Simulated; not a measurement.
# Effective band structure of Y7ScS8 (Y on 88 % of the Sc sites, one arrangement), part 3 of 3

How much of the parent's band structure survives the second element in Y7ScS8 (Y on 88 % of the Sc sites, one arrangement)?

DFT, PBE, plane-wave PAW, default files, scalar-relativistic.

So far: The starting structure; Relaxation; Unfolding onto the small cell.

The structure was built from a prototype and need not be the compound's stable phase.

## 3. Unfolding onto the small cell (continued)

States with weight above 0.08 nearest the zero at Γ of the zone, within the window kept, -7.3 to 2.1 eV (levels that the program groups as degenerate share a row):

```csv
E (eV),"weight, total"
-3.38,2.96
-0.20,2.91
0.57,1.86
1.41,0.92
1.62,0.09
1.86,0.12
```

States with weight above 0.08 nearest the zero at X of the zone, within the window kept, -7.3 to 2.1 eV (levels that the program groups as degenerate share a row):

```csv
E (eV),"weight, total"
-5.64,0.98
-4.22,0.98
-4.07,0.99
-2.31,0.99
1.62,0.58
1.86,0.18
1.95,0.33
```

States with weight above 0.08 nearest the zero at U of the zone, within the window kept, -7.3 to 2.1 eV (levels that the program groups as degenerate share a row):

```csv
E (eV),"weight, total"
-5.63,0.94
-5.52,0.92
-4.77,0.22
-4.73,0.59
-4.66,0.15
-0.57,0.98
```

States with weight above 0.08 nearest the zero at K of the zone, within the window kept, -7.3 to 2.1 eV (levels that the program groups as degenerate share a row):

```csv
E (eV),"weight, total"
-5.63,0.94
-5.52,0.92
-4.77,0.22
-4.73,0.59
-4.66,0.15
-0.57,0.98
```

The largest force component on a free atom is 0.029 eV/Å, so the atoms are at rest for these settings too. At the Fermi level the DOS is 9.57 states/eV a cell, and on the broadened curves Y 4d holds 68 % of the total there.

## 4. Other settings

This step: DFT, PBE, plane-wave PAW, default files, scalar-relativistic; changed: kpoints.mp_grid.grid = [3, 3, 3].

Other settings are tried.

input.yaml

```yaml
crystal:
  lattice:
    - [0.0, -5.4471375, -5.4471375]
    - [5.4471375, 5.4471375, 0.0]
    - [5.4471375, 0.0, 5.4471375]
  atoms:
    - { symbol: "Y", position: [0.25, 0.25, 0.25] }
    - { symbol: "Y", position: [0.25, 0.75, 0.25] }
    - { symbol: "Y", position: [0.25, 0.25, 0.75] }
    - { symbol: Sc, position: [0.25, 0.75, 0.75] }
    - { symbol: "Y", position: [0.75, 0.25, 0.25] }
    - { symbol: "Y", position: [0.75, 0.75, 0.25] }
    - { symbol: "Y", position: [0.75, 0.25, 0.75] }
    - { symbol: "Y", position: [0.75, 0.75, 0.75] }
    - { symbol: S, position: [0.4939252613, -0.0060747387, -0.0060747387] }
    - { symbol: S, position: [0.4939252613, 0.5060747387, -0.0060747387] }
    - { symbol: S, position: [0.4939252613, -0.0060747387, 0.5060747387] }
    - { symbol: S, position: [0.5, 0.5, 0.5] }
    - { symbol: S, position: [0.0, 0.0, 0.0] }
    - { symbol: S, position: [0.0060747387, 0.5060747387, -0.0060747387] }
    - { symbol: S, position: [0.0060747387, -0.0060747387, 0.5060747387] }
    - { symbol: S, position: [0.0060747387, 0.5060747387, 0.5060747387] }
kpoints:
  mp_grid: { grid: [3, 3, 3] }
scf:
  occupations: { method: fermi_dirac, width: 0.02 }
  n_extra_bands: 17
hamiltonian:
  xc: pbe
  pseudopotentials: { kind: paw }
output:
  forces: true
  stress: true
  eigenstates:
    kpoints:
      - [0.0, 0.0, 0.0]
      - [-0.25, 0.25, 0.0]
      - [-0.5, 0.5, 0.0]
      - [0.25, -0.25, 0.0]
      - [-0.125, 0.125, 0.25]
      - [-0.25, 0.25, 0.5]
      # [... 9 more points ...]
      - [0.0, -0.5, 0.5]
      - [0.0, 0.25, 0.25]
    e_range: [-12.0, 8.0]
    unfold: { supercell_matrix: [[-2, 0, 0], [0, 0, 2], [0, 2, 0]] }
```

Launch:

```
> dft run input.yaml --threads 4 --pin off --max-ram 12288MiB --backend cpu --events-out ev --progress --plain --runs-dir out
```

Numbers of over 12 decimals in the logs are rounded to 6 here.

What it wrote:

```text
[...]
Crystal: 16 atoms, lattice volume = 323.247 Å³
Basis set: ecut = 420 eV, 6303 PW (Γ), exchange–correlation on 108×108×108 points (8 copies of the dense FFT grid, shifted against one another)
Bands: 85, of which v1, the nominal top of the filled ones, is band 68 counted from 1 (67 counted from 0)
Symmetry: 48 space group operations
[...]
k-points: 4 of 27
[...]
SCF iter   1: F=—  HF=-36325.184998 eV  |F-HF|=—  |Δ(HF+E_count)|=         —  Δρ=1.30e-3  dr2=1.36e-2  ethr=1.77e-3  ⟨swp⟩=6.8  Hψ=1399  notcnv=0  defer=1
[...]
SCF iter   6: F=-36325.178714 eV  HF=-36325.178715 eV  |F-HF|=4.45e-9  |Δ(HF+E_count)|=   2.64e-8  Δρ=1.51e-6  dr2=1.06e-8  ethr=6.09e-11  ⟨swp⟩=20.0  Hψ=1674  notcnv=0
SCF 1 converged in 6 iterations: F = -36325.178714 eV  dr2 = 1.06e-8
[...]
SCF converged after 6 iterations
Free energy (F): -36325.178714 eV
[...]
Internal energy: -36325.172044 eV  (E = F + TS)
E sigma→0 (E₀):  -36325.175379 eV
Entropy (-TS):   -0.006671 eV (-0.417 meV/atom)
Fermi energy:    12.556147 eV
[...]
--- Forces (eV/Å), atoms counted from 1 ---
  atom   1  Y      0.00000000    -0.00000000    -0.00000000
  atom   2  Y      0.00000000     0.00000000    -0.00000000
  atom   3  Y      0.00000000    -0.00000000     0.00000000
  atom   4  Sc     0.00000000    -0.00000000     0.00000000
  atom   5  Y      0.00000000     0.00000000    -0.00000000
  atom   6  Y      0.00000000    -0.00000000     0.00000000
  atom   7  Y      0.00000000     0.00000000    -0.00000000
  atom   8  Y      0.00000000    -0.00000000     0.00000000
  atom   9  S      0.06719673    -0.00000000    -0.00000000
  atom  10  S     -0.00000000    -0.06719673    -0.00000000
  atom  11  S      0.00000000     0.00000000    -0.06719673
  atom  12  S     -0.00000000     0.00000000     0.00000000
  atom  13  S     -0.00000000     0.00000000     0.00000000
  atom  14  S      0.00000000     0.00000000     0.06719673
  atom  15  S      0.00000000     0.06719673     0.00000000
  atom  16  S     -0.06719673     0.00000000     0.00000000
  max |Σ_I F_I| component: 1.39e-17 eV/Å
--- Stress (GPa, compression-positive) ---
        2.568714       0.000000       0.000000
       -0.000000       2.568714       0.000000
       -0.000000       0.000000       2.568714
  P = ⅓ Tr σ = 2.5687 GPa (25.687 kbar)
--- Band table (eV) ---
  k-point 0: bands = [... 64 lower, 10.1619, 10.1619, 10.1619, 12.2767, 12.2767, 12.2767, 13.0453, 13.0453, ... 13 higher]
  k-point 1: bands = [... 64 lower, 11.1695, 11.1750, 11.1750, 12.5342, 12.7743, 12.7743, 13.0174, 13.0471, ... 13 higher]
  k-point 2: bands = [... 64 lower, 10.5615, 11.5765, 11.8993, 11.8993, 13.2814, 13.4365, 13.4365, 13.6070, ... 13 higher]
  k-point 3: bands = [... 64 lower, 11.7910, 11.8103, 12.1992, 12.2056, 12.8385, 12.9408, 13.0434, 13.3320, ... 13 higher]
```

The job ended after 12 s (4 threads of Arm Neoverse V1, shared host; peak memory 1 GiB; 43 s of CPU time).

Residual by cycle:

cycle, log10 residual and a bar from the least value:
```
        1       -1.9 ##############################
        2       -2.5 ###########################
        3       -4.8 ################
        4       -5.7 ###########
        5       -7.1 ####
        6       -8.0
```

The run finished with changed settings (kpoints.mp_grid.grid = [3, 3, 3]); it serves as a test.

Side by side:

```csv
quantity,this run,sound run,difference
free energy (eV),-36325.18,-36324.90,-0.281
energy at zero smearing (eV),-36325.18,-36324.89,-0.284
smearing term TS (eV),0.0066706,0.013338,-0.00667
Fermi energy (eV),12.556,12.477,0.0793
gap by band count (eV),-0.25745,-1.0791,0.822
pressure (GPa),2.5687,2.7411,-0.172
```

The two runs differ clearly in the gap by band count: -0.257 eV against -1.08 eV.

## 5. Summary of results

| Quantity | Value |
| --- | --- |
| least gap of the main run, on its meshes and path | under 0.05 eV or none |
| weight of the stored levels near the edges (6 eV each way at most) held by levels of under half a state | 24 %, in 9.9 levels a point |
| strongest listed peak within 13 eV of the zero, at 1486.7 eV | 5.0 eV binding, mostly S 3p |
| strongest listed peak within 13 eV of the zero, at 21.2 eV | 5.0 eV binding, led by Y 4d |
| Y 4d centre of the filled part | -4.97 eV (2.3 states an atom) |

What this shows: In Y7ScS8 (Y on 88 % of the Sc sites, one arrangement), 65 % of the unfolded weight of the stored levels near the edges (6 eV each way at most) lies in levels of weight 0.8 or more, which follow one band of the small cell, and 24 % in levels under 0.5; close or degenerate levels can share a band's weight without a visible splitting, and the cell has no clear gap on its mesh. At 21.2 eV the valence spectrum has its highest listed peaks within 10.8 eV at 0.1 eV (Y 4d), 0.5 eV (Y 4d), 1.2 eV (Y 4d) and 5.0 eV (mixed, Y 4d leading). At 1486.7 eV the valence spectrum has its highest listed peaks within 13 eV at 0.1 eV (Y 4d), 0.5 eV (Y 4d) and 5.0 eV (S 3p), and the deeper Y 4p line at 23.4 eV is higher still (without the spin–orbit splitting that a measurement shows). The shell named is the one with most of the intensity, cross sections included, not always the one with most states there. Point labels of the unfolded spectra are those of the small cell's ideal zone; band tables of other cells use their own zones, and a strained cell shifts the points a little. One cell of 16 atoms and one direction of each star were sampled; over many such cells the split levels would merge into broadened bands.

[Logs are printed without paths, hosts, clocks, repeated set-up lines and the standing remarks that a program may print on its own settings, such as how far it seeks lower states.]

[Hosts, paths, dates, database ids (printed as entryN), source tags and the programs' standing remarks are cut or masked in the printed files.]

[Maps of the electrostatic potential energy from the program leave out the sawtooth potential of an applied field or a dipole correction, so their vacuum need not be flat; work functions include it.]
